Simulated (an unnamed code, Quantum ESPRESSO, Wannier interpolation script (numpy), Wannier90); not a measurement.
**Turning the moments of free-standing square V monolayer, spacing 2.68 A**

Aim: see how the Hall vector of free-standing square V monolayer, spacing 2.68 A follows the direction of the moments.

Method: PBE, plane waves, spinors with spin–orbit coupling; Wannier interpolation on the unnamed code's states.

## (1) Starting point

The cell holds 1 atom: 1 V. Cell: a = 2.680 Å, b = 2.680 Å, c = 14.000 Å, α = 90.0°, β = 90.0°, γ = 90.0°. model lattice. Vacuum lies along c.

 

## (2) The state with spin–orbit coupling, the unnamed code

Anomalous and spin Hall currents need spin–orbit coupling here, so the states are spinors from the start. The run fixes the density and the energy scale for the windows of the Wannier step. With the coupling on, the direction of the moments lowers the symmetry and decides which components may be finite. A path through the zone is solved too, as a test for the model.

Starting order: parallel moments, majority spin along (0.00, 0.00, 1.00).

input.yaml

```yaml
crystal:
  lattice:
    - [2.68, 0.0, 0.0]
    - [0.0, 2.68, 0.0]
    - [0.0, 0.0, 14.0]
  atoms:
    - { symbol: V, position: [0.0, 0.0, 0.5], spin: 1.5, spin_axis: [0.0, 0.0, 1.0] }
kpoints:
  mp_grid: { grid: [8, 8, 1] }
  band_path:
    path: [[0.0, 0.0, 0.0], [0.0, 0.5, 0.0], [0.5, 0.5, 0.0], [0.0, 0.0, 0.0]]
    npoints: 15
scf:
  occupations: { method: fermi_dirac, width: 0.05 }
  n_extra_bands: 15
  max_iter: 120
hamiltonian:
  xc: pbe
  pseudopotentials: { kind: nc_fr }
magnetization:
  noncollinear: true
  spin_orbit: true
basis:
  ecutwfc: 910.0
output:
  write_bands: true
  eigenvalues: true
checkpoint:
  write: ck
```

On the command line:

```
> dft run input.yaml --threads 2 --pin off --max-ram 6144MiB --backend cpu --events-out ev --progress --plain --runs-dir out
```

Numbers of over 12 decimals in the logs are rounded to 6 here.

Output:

```text
Warning: basis.ecutwfc = 910 eV is below the records' recommended 1142.878222 eV, and the density's cutoff is lower with it unless basis.ecutrho_ratio is high enough to keep the records' density cutoff: compare with a run at a higher cutoff
scf.n_extra_bands = 15 over 13 filled bands (N_el = 13.0): the run solves 28 bands
Engine: dft, aarch64-unknown-linux-gnu
Pseudopotentials: kind: nc_fr
[...]
k-point 0: bands = [... 9 lower, -4.6393, -3.7959, -2.6267, -1.3322, -1.0502, -0.5726, -0.5423, -0.1606, ... 11 higher]
  k-point 1: bands = [... 9 lower, -4.2506, -3.5912, -2.4857, -1.7630, -0.8611, -0.5287, -0.0523, -0.0336, ... 11 higher]
  k-point 2: bands = [... 9 lower, -3.1942, -2.9569, -2.4125, -2.0918, -0.4635, -0.4085, -0.3178, -0.1432, ... 11 higher]
  k-point 14: bands = [... 9 lower, -2.7092, -2.3221, -2.2987, -0.9817, 0.1726, 0.1917, 0.7840, 1.9862, ... 11 higher]
[key lines of the parts left out:]
SCF converged after 15 iterations
Magnetization: |M| = 3.1692 μB,  M = (-0.0000, +0.0000, +3.1692) μB
Free energy (F): -2005.570484 eV
Fermi energy:    -1.178917 eV
```

Wall time 39 s (2 threads of Arm Neoverse V2, shared host); peak memory 0.78 GiB; 78 s of CPU time.

Numbers from this step:

* Fermi energy: -1.179 eV
* magnetization: 3.169 μB

The run ends ferromagnetic, in the typed pattern.

The cutoff lies under the one recommended for these potentials, to save time; total energies need not be converged at it.

## (3) The Wannier set

The dense sums are done on a tight-binding model made from this coarse mesh. The frozen window covers the Fermi energy, where the model has to be best; the outer window reaches high to give the trial orbitals states to project on.

Trial orbitals: V 4s, V 4p and V 3d (18 spinor functions). The windows are counted from the Fermi energy of the run before: outer to 38.0 eV above it, frozen to 3.0 eV.

input.yaml, the sections that differ from step 2:

```yaml
kpoints:
  mp_grid: { grid: [8, 8, 1] }
checkpoint:
  read: ck
  post_process_only: true
output:
  wannier:
    kmesh: [5, 5, 1]
    projections:
      - { species: V, l: s, shell: 4 }
      - { species: V, l: p, shell: 4 }
      - { species: V, l: d, shell: 3 }
    seedname: w
    disentanglement:
      window: [-6.09, 36.82]
      frozen_window: [-6.09, 1.82]
      conv_tol: 1.0e-07
      mix: 1.0
    minimise: true
    conv_tol: 1.0e-05
    max_iter: 1500
    write_tb: true
    ahc: { kmesh: [20, 20, 1], sigma_tolerance_s_per_cm: 10.0 }
# crystal, scf, hamiltonian, magnetization, basis: as in step 2
```

Output:

```text
[...]
V: the file doesn't list 4p, so it is added from the neutral free atom
[...]
Crystal: 1 atoms, lattice volume = 100.554 Å³
Basis set: ecut = 910 eV, 6317 PW (Γ)
Bands: 28, of which v1, the nominal top of the filled ones, is band 13 counted from 1 (12 counted from 0)
Symmetry: 8 space group operations + 8 with time reversal
[...]
k-points: 15 of 64 (time reversal used)
[...]
Wannier search: line search 1 of at most 1500: gauge-dependent spread (as the search counts it) 10.4488202 Å², largest recent change 2.1e0 Å² and fall left 5.1e-2 Å² against conv_tol 1.0e-5 Å², 0 stops escaped
WARN: <dir> by an estimate from the overlaps, the levels of the selected subspace lie 0.025 eV from the frozen bands on average, midway between mesh points. Up to 0.02 eV counts as a good interpolation. More projections, another frozen window or a finer output.wannier.kmesh can bring them closer
[key lines of the parts left out:]
Magnetization: |M| = 3.1692 μB,  M = (-0.0000, +0.0000, +3.1692) μB
Free energy (F): -2005.570484 eV
Fermi energy:    -1.178917 eV
```

Run time: 3.9 min. Hardware: 2 threads; peak memory 1.9 GiB; 7.7 min of CPU time.

Read from the output:

| Item | Value |
| --- | --- |
| gauge-invariant spread | 16.29 Å² |
| total spread | 20.49 Å² |
| line searches of the spread | 81 |
| subspace iterations | 40 |
| mean miss of frozen states between mesh points | 0.02533 eV |

## (4) Sums over the zone

Now the model is summed over the zone. Several meshes show the convergence; the finer ones use the symmetry of the state to skip equivalent points.

A script picks the subspace from the projections, lowers the spread by a short descent, and takes spin and orbital operators from the orthonormalised projections. Pairs of states closer than 0.02 eV are damped in the spin and orbital sums (the key broadening serves the optics alone). Meshes are rounded to multiples of the Wannier mesh, and the results are averaged over the point group, which imposes its zeros and equalities. The tops of the windows are set anew from the energies on the Wannier mesh. The cell holds 14.0 Å along the normal, vacuum included. Logs give S/cm of that cell; tables and results give the sheet's conductance, and components with a current or field along the normal have no meaning. The axis is that of the majority spin, which the programs print as a positive magnetization.

berry.in

```
seed = w
model = projections
fermi_energy = -1.17892
temperature = 200
threads = 2
electrons = 5
moments = 0.000 0.000 2.320
meshes = 60 60 1  130 130 1  195 195 1
reduce_mesh = true
outer_window = -6.09 36.62
frozen_window = -6.09 1.82
subspace_iterations = 15
spread_steps = 150
start = atomic
broadening = 0.1
plane = -0.5 -0.5 -0.0  1 0 0  0 1 0
plane_points = 61
node_window = 0.2
node_mesh = 14
tight_binding_limit = true
bands_file = bands.tsv
path = 0 0 0  0 0.5 0  0.5 0.5 0  0 0 0
check_window = 1.5
```

On the command line:

```
> python berry.py berry.in
```

Output:

```text
Wannier interpolation of Berry-phase quantities

 bands 130, functions 18, k-points 25 (5 5 1), neighbours 6
 states in the outer window: 104 to 121; frozen: 8 to 13
 subspace: Omega_I = 16.1592 A^2 after 15 iterations; least singular value of the projections 7.80e-02; spread descent 74 steps; share on the trial orbitals 0.9542
 total spread 22.6381 A^2
   n      centre (A)                     spread (A^2)
   1    0.0000    0.0002    8.0754     1.6748
   2    0.0001    0.0002    5.9121     1.3573
   3    0.0000    0.0002    5.9245     1.6759
   4    0.0001    0.0002    8.0879     1.3573
   5   -0.0001    0.0000    7.0013     2.0445
   6   -0.0003    0.0000    6.9989     2.1380
[...]
sums are averaged over 16 operations of the point group (8 with time reversal)
 Fermi level of the model for 5 electrons at 200 K: -1.1767 eV (+2 meV from the typed one)

 bands on the path within 1.5 eV of the Fermi level: miss against the run's own, r.m.s. 28.2 meV, largest 194 meV (600 levels)
 model ready after 3 s

 anomalous Hall conductivity at the Fermi level (S/cm)
   mesh            T = 0: yz          zx          xy    |  T: yz          zx          xy       seconds   points summed
   60   60    1          0.0         0.0        -5.3  |         0.0         0.0        -5.1       1.0      3600
  130  130    1          0.0         0.0        -4.7  |         0.0         0.0        -5.1       0.6      2625
  195  195    1          0.0         0.0        -5.1  |         0.0         0.0        -5.1       1.2      5250
 mesh 60 60 1: spin Hall z:xy x:yz y:zx      -5.2      -0.2      -0.9; orbital     821.5     -28.5      75.7; Nernst   0.000   0.000   0.037
 mesh 130 130 1: spin Hall z:xy x:yz y:zx      -5.2      -0.2      -0.9; orbital     821.6     -28.5      74.6; Nernst   0.000   0.000   0.036
 mesh 195 195 1: spin Hall z:xy x:yz y:zx      -5.2      -0.2      -0.9; orbital     821.8     -28.5      74.8; Nernst   0.000   0.000   0.036
 without the off-diagonal position elements, mesh 130 130 1, at T:         0.0         0.0        -5.7
 largest part removed by the averaging on the shifted mesh 60 60 1 (noise of model and mesh): ahc 0, shc 0, ohc 3

 at the Fermi level, T = 200 K: states below 5.000, density of states 1.562 /eV a cell
 anomalous Nernst conductivity yz zx xy (A/(m K)):     0.000     0.000     0.036
 plasma energies xx yy zz (eV):    2.823    2.823    0.000
 spin moment of the model (muB):    0.000    0.000    3.149
 orbital moment about the atoms (muB):   0.0000   0.0000  -0.0337
 spin Hall conductivity ((hbar/e) S/cm); rows current, columns field
   x         0.0        0.0        0.0
             0.0        0.0       -0.2
             0.0        0.9        0.0
   y         0.0        0.0        0.2
             0.0        0.0        0.0
            -0.9        0.0        0.0
   z         0.0       -5.2        0.0
             5.2        0.0        0.0
             0.0        0.0        0.0
 orbital (atom-centred) Hall conductivity ((hbar/e) S/cm); rows current, columns field
   x         0.0        0.0        0.0
             0.0        0.0      -28.5
             0.0      -74.8        0.0
   y         0.0        0.0       28.5
             0.0        0.0        0.0
            74.8        0.0        0.0
   z         0.0      821.8        0.0
          -821.8        0.0        0.0
             0.0        0.0        0.0
[...]
curvature map on 61 x 61 points: largest |Omega| x y z (A^2)        0.0        0.0        1.3

 touching points of neighbouring bands within 0.2 eV: 4 found (0 s; the search isn't exhaustive)
    k (fractional)              lower band  E-EF (eV)  Chern number
  -0.0536   0.4434   0.0000        4      -0.032 line or unresolved
   0.4431  -0.0537   0.0000        4      -0.034 line or unresolved
  -0.1977  -0.4931   0.0000        4      -0.136 line or unresolved
  -0.4934  -0.1978   0.0000        4      -0.136 line or unresolved

 done after 7 s
```

It took 7.6 s on 2 threads; peak memory 0.24 GiB.

The model follows the run's bands within 1.5 eV of the Fermi energy to 28 meV r.m.s. and 194 meV at worst, inside the 50 and 400 meV that were set as limits.

On the meshes from coarse to fine the Hall conductance at 200 K reads -0.019, -0.019 and -0.019 e²/h. The value is small.

On the meshes from coarse to fine the spin Hall component z:xy at 200 K reads -0.019, -0.019 and -0.019 (hbar/e) e²/h. The value is small.

T = 200 K, mesh [195, 195, 1]. Anomalous Hall conductivity, xy against shift of the Fermi energy, zero at the neutral filling:

```tsv
shift of the Fermi energy (eV)	anomalous Hall conductivity, xy (e²/h)
-1.50	0.022
-1.40	0.132
-1.30	0.745
-1.20	0.4
-1.10	0.585
-1.00	0.184
-0.90	0.096
-0.80	0.066
-0.65	0.051
-0.55	0.053
-0.45	0.073
-0.35	0.347
-0.25	0.389
-0.15	0.035
-0.05	-0.005
0.00	-0.018
0.05	-0.032
0.15	-0.074
0.25	-0.399
0.35	-0.465
0.45	-2.40
0.55	-0.676
0.65	-0.688
0.80	-0.254
0.90	-0.104
1.00	-0.001
1.10	0.006
1.20	-0.192
1.30	-0.548
1.40	-0.496
1.50	-0.385
```

T = 200 K, mesh [195, 195, 1]. Spin Hall conductivity, z:xy against shift of the Fermi energy, zero at the neutral filling:

```tsv
shift of the Fermi energy (eV)	spin Hall conductivity, z:xy ((hbar/e) e²/h)
-1.50	-0.055
-1.40	-0.094
-1.30	-0.365
-1.20	-0.292
-1.10	-0.28
-1.00	-0.096
-0.90	-0.053
-0.80	-0.039
-0.65	-0.031
-0.55	-0.033
-0.45	-0.046
-0.35	-0.132
-0.25	-0.132
-0.15	-0.035
-0.05	-0.021
0.00	-0.019
0.05	-0.017
0.15	-0.017
0.25	0.057
0.35	-0.037
0.45	0.143
0.55	-0.122
0.65	0.232
0.80	0.014
0.90	-0.002
1.00	-0.008
1.10	-0.016
1.20	-0.007
1.30	-0.053
1.40	-0.249
1.50	-0.081
```

## (5) SCF on spinors, the unnamed code

The moments are set along another axis, and the chain is run anew.

Starting order: parallel moments, majority spin along (1.00, 0.00, 0.00).

input.yaml, the sections that differ from step 3:

```yaml
crystal:
  lattice:
    - [2.68, 0.0, 0.0]
    - [0.0, 2.68, 0.0]
    - [0.0, 0.0, 14.0]
  atoms:
    - { symbol: V, position: [0.0, 0.0, 0.5], spin: 1.5, spin_axis: [1.0, 0.0, 0.0] }
kpoints:
  mp_grid: { grid: [8, 8, 1] }
  band_path:
    path: [[0.0, 0.0, 0.0], [0.0, 0.5, 0.0], [0.5, 0.5, 0.0], [0.0, 0.0, 0.0]]
    npoints: 15
output:
  write_bands: true
  eigenvalues: true
checkpoint:
  write: ck
# scf, hamiltonian, magnetization, basis: as in step 3
```

On the command line:

```
> dft run input.yaml --threads 2 --pin off --max-ram 6144MiB --backend cpu --events-out ev --progress --plain --runs-dir out
```

Output:

```text
[...]
Crystal: 1 atoms, lattice volume = 100.554 Å³
Basis set: ecut = 910 eV, 6317 PW (Γ)
Bands: 28, of which v1, the nominal top of the filled ones, is band 13 counted from 1 (12 counted from 0)
Symmetry: 4 space group operations + 4 with time reversal
[...]
k-points: 25 of 64
Projection manifold: j_resolved (fully-relativistic pseudo-atomic orbitals)
[...]
k-point 0: bands = [... 9 lower, -4.6393, -3.7960, -2.6269, -1.3324, -1.0502, -0.5581, -0.5578, -0.1609, ... 11 higher]
  k-point 1: bands = [... 9 lower, -4.2506, -3.5913, -2.4860, -1.7631, -0.8612, -0.5289, -0.0524, -0.0340, ... 11 higher]
  k-point 2: bands = [... 9 lower, -3.1942, -2.9570, -2.4138, -2.0908, -0.4651, -0.4090, -0.3175, -0.1416, ... 11 higher]
  k-point 24: bands = [... 9 lower, -2.7092, -2.3114, -2.3107, -0.9806, 0.1816, 0.1822, 0.7837, 1.9863, ... 11 higher]
[key lines of the parts left out:]
SCF converged after 15 iterations
Magnetization: |M| = 3.1695 μB,  M = (+3.1695, +0.0000, -0.0000) μB
Free energy (F): -2005.570359 eV
Fermi energy:    -1.178083 eV
```

Elapsed: 55 s, on 2 threads; peak memory 0.86 GiB.

Numbers from this step:

```
Fermi energy  : -1.178 eV
magnetization : 3.170 μB
```

The run ends ferromagnetic, in the typed pattern.

(Continued in part 2 of 2.)

[Logs and program files are shortened in this print: banners, set-up blocks, solver, clock and traceback lines can be left out without a mark of their own.]

[Logs are printed without paths, hosts, clocks, repeated set-up lines and the standing remarks that a program may print on its own settings, such as how far it seeks lower states.]

[Hosts, paths, dates, database ids (printed as entryN), source tags and the programs' standing remarks are cut or masked in the printed files.]

[Where a cell is said to come from a database of computed structures, the database is the Materials Project.]

[Lattice constants of own cells that a recipe calls measured were typed without a cited source.]

[This study's Quantum ESPRESSO runs used version 7.5.]
